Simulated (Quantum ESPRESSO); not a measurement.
## Collinear magnetic orders of CeO2 with Quantum ESPRESSO

Wanted: the moments of CeO2 and the energy of each order that was tried.

Method: PBE with U = 4.8 eV on Ce f (atomic projectors); plane waves with SSSP 1.3 efficiency PBE potentials, no spin-orbit coupling, in Quantum ESPRESSO 7.5.

### Step 1. The starting structure

Symmetry: Fm-3m, No. 225, cubic system. The conventional cell has a = 5.407 Å, b = 5.407 Å, c = 5.407 Å, α = 90.00°, β = 90.00°, γ = 90.00°. Nearest to Ce lie 8 O at 2.34 Å. Nearest to O lie 4 Ce at 2.34 Å. Farther neighbours and most contacts between anions are not listed.

Coordinates:

```cif
data_structure
_symmetry_space_group_name_H-M 'P 1'
_symmetry_Int_Tables_number 1
_cell_length_a 3.8235
_cell_length_b 3.8235
_cell_length_c 3.8235
_cell_angle_alpha 60.000
_cell_angle_beta 60.000
_cell_angle_gamma 60.000
_cell_volume 39.53
loop_
_atom_site_label
_atom_site_type_symbol
_atom_site_fract_x
_atom_site_fract_y
_atom_site_fract_z
_atom_site_occupancy
Ce1 Ce 0.00000 0.00000 0.00000 1
O2 O 0.25000 0.25000 0.25000 1
O3 O 0.75000 0.75000 0.75000 1
```

The cell comes from the Crystallography Open Database.

### Step 2. Run 1, typed as ferro +

The signs are those of the starting moments on the seeded atoms, the atoms that are given a moment.

pw.in reads:

```
&CONTROL
  calculation = 'scf'
  prefix = 'pwscf'
  outdir = './tmp'
  pseudo_dir = './pseudo'
  disk_io = 'nowf'
/
&SYSTEM
  ibrav = 0
  celldm(1) = 8
  nat = 3
  ntyp = 2
  ecutwfc = 55
  ecutrho = 440
  nbnd = 20
  occupations = 'smearing'
  smearing = 'fd'
  degauss = 0.00734986
  nspin = 2
  starting_magnetization(1) = 0.0833
  starting_magnetization(2) = 0
/
&ELECTRONS
  conv_thr = 6d-09
  electron_maxstep = 150
  mixing_beta = 0.3
/
ATOMIC_SPECIES
Ce    140.1160 Ce.paw.z_12.atompaw.wentzcovitch.v1.2.upf
O      15.9990 O.pbe-n-kjpaw_psl.0.1.UPF
CELL_PARAMETERS alat
   0.0000000000000    0.6386447546056    0.6386447546056
   0.6386447546056    0.0000000000000    0.6386447546056
   0.6386447546056    0.6386447546056    0.0000000000000
ATOMIC_POSITIONS crystal
Ce      0.0000000000    0.0000000000    0.0000000000
O       0.2500000000    0.2500000000    0.2500000000
O       0.7500000000    0.7500000000    0.7500000000
K_POINTS automatic
8 8 8 0 0 0
HUBBARD {atomic}
U Ce-4f 4.8000
```

Started as:

```sh
$ OMP_NUM_THREADS=1 mpirun -n 2 pw.x -nk 2 -in pw.in > pw.out
```

What it wrote:

```text
Program PWSCF v.7.5 starts

     file Ce.paw.z_12.atompaw.wentzcovitch.v1.2.upf: wavefunction(s)  6S 0P 5D 0D 4F 0F renormalized
     file O.pbe-n-kjpaw_psl.0.1.UPF: wavefunction(s)  2P renormalized
     Message from routine setup:
     using ibrav=0 with symmetry is DISCOURAGED, use correct ibrav instead

     K-points division:     npool     =       2
     Subspace diagonalization in iterative solution of the eigenvalue problem:

     G-vector sticks info
     --------------------
     sticks:   dense  smooth     PW     G-vecs:    dense   smooth      PW
     Sum        1585     793    241                41559    14649    2445

     Using Slab Decomposition

     bravais-lattice index     =            0
     lattice parameter (alat)  =       8.0000  a.u.
     unit-cell volume          =     266.7338 (a.u.)^3
     number of atoms/cell      =            3
     number of atomic types    =            2
     number of electrons       =        24.00
     number of Kohn-Sham states=           20
     kinetic-energy cutoff     =      55.0000  Ry
     charge density cutoff     =     440.0000  Ry
     scf convergence threshold =      6.0E-09
     mixing beta               =       0.3000
     number of iterations used =            8  plain     mixing
     Exchange-correlation= SLA  PW   PBX  PBC
                           (   1   4   3   4   0   0   0)
     Hubbard projectors: atomic
     Hubbard parameters of DFT+U (Dudarev formulation) in eV:
     U(Ce-4f) =  4.8000

     Internal variables: lda_plus_u =T, lda_plus_u_kind = 0

     Internal variables: orbital_resolved =F, hub_pot_fix =F, apply_U = F

     celldm(1)=   8.000000  celldm(2)=   0.000000  celldm(3)=   0.000000
     celldm(4)=   0.000000  celldm(5)=   0.000000  celldm(6)=   0.000000

     crystal axes: (cart. coord. in units of alat)
               a(1) = (   0.000000   0.638645   0.638645 )
               a(2) = (   0.638645   0.000000   0.638645 )
               a(3) = (   0.638645   0.638645   0.000000 )

     reciprocal axes: (cart. coord. in units 2 pi/alat)
               b(1) = ( -0.782908  0.782908  0.782908 )
               b(2) = (  0.782908 -0.782908  0.782908 )
               b(3) = (  0.782908  0.782908 -0.782908 )

     PseudoPot. # 1 for Ce read from file:
     Ce.paw.z_12.atompaw.wentzcovitch.v1.2.upf
     Pseudo is Projector augmented-wave + core cor, Zval = 12.0
     Generated using ATOMPAW code
     Shape of augmentation charge: BESSEL
     Using radial grid of 1102 points,  8 beta functions with:
                l(1) =   0
                l(2) =   0
                l(3) =   1
                l(4) =   1
                l(5) =   2
                l(6) =   2
                l(7) =   3
                l(8) =   3
     Q(r) pseudized with 0 coefficients

     PseudoPot. # 2 for O  read from file:
     O.pbe-n-kjpaw_psl.0.1.UPF
     Pseudo is Projector augmented-wave + core cor, Zval =  6.0
     Generated using "atomic" code by A. Dal Corso  v.5.0.99 svn rev. 10869
     Shape of augmentation charge: BESSEL
     Using radial grid of 1095 points,  4 beta functions with:
                l(1) =   0
                l(2) =   0
                l(3) =   1
                l(4) =   1
     Q(r) pseudized with 0 coefficients

     atomic species   valence    mass     pseudopotential
     Ce               12.00   140.11600     Ce( 1.00)
     O                 6.00    15.99900     O ( 1.00)

     Starting magnetic structure
     atomic species   magnetization
     Ce              0.083
     O               0.000

     48 Sym. Ops., with inversion, found

   Cartesian axes

     site n.     atom                  positions (alat units)
         1        Ce     tau(   1) = (   0.0000000   0.0000000   0.0000000  )
         2        O      tau(   2) = (   0.3193224   0.3193224   0.3193224  )
         3        O      tau(   3) = (   0.9579671   0.9579671   0.9579671  )

     number of k points=    29  Fermi-Dirac smearing, width (Ry)=  0.0073
                       cart. coord. in units 2pi/alat
        k(    1) = (   0.0000000   0.0000000   0.0000000), wk =   0.0019531
        k(    2) = (   0.0978635   0.0978635  -0.0978635), wk =   0.0156250
        k(    3) = (   0.1957270   0.1957270  -0.1957270), wk =   0.0156250
        k(    4) = (   0.2935904   0.2935904  -0.2935904), wk =   0.0156250
        k(    5) = (  -0.3914539  -0.3914539   0.3914539), wk =   0.0078125
        [... 24 further k-points ...]

     Dense  grid:    41559 G-vectors     FFT dimensions: (  50,  50,  50)

     Smooth grid:    14649 G-vectors     FFT dimensions: (  36,  36,  36)

     Generating pointlists ...
     new r_m :   0.2281 (alat units)  1.8252 (a.u.) for type    1
     new r_m :   0.2281 (alat units)  1.8252 (a.u.) for type    2

     Initial potential from superposition of free atoms

     starting charge      23.9930, renormalised to      24.0000

     STARTING HUBBARD OCCUPATIONS:

     =================== HUBBARD OCCUPATIONS ===================
     ------------------------ ATOM    1 ------------------------
     Tr[ns(  1)] (up, down, total) =   1.00000  0.00000  1.00000
     Atomic magnetic moment for atom   1 =   1.00000
     [... lines left out ...]
     Number of occupied Hubbard levels =    1.0000

     Atomic wfc used for Hubbard projectors are NOT orthogonalized

     Starting wfcs are   40 randomized atomic wfcs
     Checking if some PAW data can be deallocated...

     Self-consistent Calculation

     iteration #  1     ecut=    55.00 Ry     beta= 0.30
     Davidson diagonalization with overlap
     ethr =  1.00E-02,  avg # of iterations =  1.8

     =================== HUBBARD OCCUPATIONS ===================
     ------------------------ ATOM    1 ------------------------
     Tr[ns(  1)] (up, down, total) =   0.16969  0.14583  0.31552
     Atomic magnetic moment for atom   1 =   0.02386
     [... lines left out ...]
     Number of occupied Hubbard levels =    0.3155

     total energy              =    -565.31818276 Ry
     estimated scf accuracy    <       1.75214804 Ry

     total magnetization       =     0.00 Bohr mag/cell
     absolute magnetization    =     0.09 Bohr mag/cell

     iteration #  2     ecut=    55.00 Ry     beta= 0.30
     Davidson diagonalization with overlap
     ethr =  7.30E-03,  avg # of iterations =  2.0

     total energy              =    -565.63526168 Ry
     estimated scf accuracy    <       0.05218390 Ry

     total magnetization       =     0.00 Bohr mag/cell
     absolute magnetization    =     0.18 Bohr mag/cell

     iteration #  3     ecut=    55.00 Ry     beta= 0.30
     Davidson diagonalization with overlap
     ethr =  2.17E-04,  avg # of iterations =  4.4

     total energy              =    -565.65006307 Ry
     estimated scf accuracy    <       0.02487896 Ry

     total magnetization       =     0.00 Bohr mag/cell
     absolute magnetization    =     0.13 Bohr mag/cell

     [... further iterations left out ...]

     iteration # 15     ecut=    55.00 Ry     beta= 0.30
     Davidson diagonalization with overlap
     ethr =  1.70E-10,  avg # of iterations =  1.0

     total energy              =    -565.65467914 Ry
     estimated scf accuracy    <       0.00000003 Ry

     total magnetization       =     0.00 Bohr mag/cell
     absolute magnetization    =     0.00 Bohr mag/cell

     iteration # 16     ecut=    55.00 Ry     beta= 0.30
     Davidson diagonalization with overlap
     ethr =  1.38E-10,  avg # of iterations =  2.5

     total energy              =    -565.65467916 Ry
     estimated scf accuracy    <       0.00000001 Ry

     total magnetization       =    -0.00 Bohr mag/cell
     absolute magnetization    =     0.00 Bohr mag/cell

     iteration # 17     ecut=    55.00 Ry     beta= 0.30
     Davidson diagonalization with overlap
     ethr =  5.06E-11,  avg # of iterations =  1.6

     total energy              =    -565.65467915 Ry
     estimated scf accuracy    <       0.00000002 Ry

     total magnetization       =    -0.00 Bohr mag/cell
     absolute magnetization    =     0.00 Bohr mag/cell

     iteration # 18     ecut=    55.00 Ry     beta= 0.30
     Davidson diagonalization with overlap
     ethr =  5.06E-11,  avg # of iterations =  2.0

     Magnetic moment per site  (integrated on atomic sphere of radius R)
     atom   1 (R=0.228)  charge=  7.0265  magn=  0.0000
     atom   2 (R=0.228)  charge=  6.2430  magn=  0.0000
     atom   3 (R=0.228)  charge=  6.2430  magn=  0.0000

     End of self-consistent calculation

     =================== HUBBARD OCCUPATIONS ===================
     ------------------------ ATOM    1 ------------------------
     Tr[ns(  1)] (up, down, total) =   0.50585  0.50585  1.01169
     Atomic magnetic moment for atom   1 =   0.00000
     [... lines left out ...]
     Number of occupied Hubbard levels =    1.0117

     [... lines left out ...]
     the Fermi energy is    12.3336 ev

!    total energy              =    -565.65467915 Ry
     total all-electron energy =      -783.348464 Ry
     estimated scf accuracy    <          2.0E-10 Ry
     smearing contrib. (-TS)   =      -0.00000272 Ry
     internal energy E=F+TS    =    -565.65467643 Ry

     The total energy is F=E-TS. E is the sum of the following terms:
     one-electron contribution =     -10.40145921 Ry
     hartree contribution      =      24.21191349 Ry
     xc contribution           =     -28.75665274 Ry
     ewald contribution        =    -127.19791849 Ry
     Hubbard energy            =       0.15885560 Ry
     one-center paw contrib.   =    -423.66941508 Ry

     total magnetization       =     0.00 Bohr mag/cell
     absolute magnetization    =     0.00 Bohr mag/cell

     convergence has been achieved in  18 iterations

=------------------------------------------------------------------------------=
   JOB DONE.
=------------------------------------------------------------------------------=
```

Run time: 75 s. Hardware: 2 MPI ranks of Arm Neoverse V1, shared host; peak memory 0.59 GiB; 2.5 min of CPU time.

The spin moment in the atom's sphere vanishes on all atoms.

This step gave:

```
smearing term TS       : 3.70e-5 eV
magnetization          : 0 μB
absolute magnetization : 0 μB
final state            : non-magnetic
```

Valence density in the ac plane of a cell with a along [110], b along [-110] and c along [001] of the cube at fractional y = 0.000, with atoms of Ce and O within 0.2 Å of it. It is the smooth field of the valence electrons, not physical close to the nuclei.

Ten even steps from '0' (0.0 e/Å³) to '9' (6.3 e/Å³), each cell a mean:
```
232000002322210000122
321012101232101221012
100158510010003772000
000179710000004993000
000035300000001441000
000001000000000000000
000000000000000000000
000000000000000000000
000012100000000220000
000158510000002772000
000179710000004993000
210135310121102441011
321001001333210100123
132000002212210000132
```
Columns run along a (7.6 Å), rows up along c (5.4 Å), edges of the conventional cell, whose origin can differ from the input's. Atoms in or near the plane, at fractional coordinates: Ce at (0.00, 0.00), Ce at (0.50, 0.00), O at (0.25, 0.25), O at (0.75, 0.25), O at (0.25, 0.75), O at (0.75, 0.75).

(Part 1 of 2 ends here.)

[Logs and program files are shortened in this print: banners, set-up blocks, solver, clock and traceback lines can be left out without a mark of their own.]

[Logs are printed without paths, hosts, clocks, repeated set-up lines and the standing remarks that a program may print on its own settings, such as how far it seeks lower states.]

[Hosts, paths, dates, database ids (printed as entryN), source tags and the programs' standing remarks are cut or masked in the printed files.]

[Where a cell is said to come from a database of computed structures, the database is the Materials Project.]
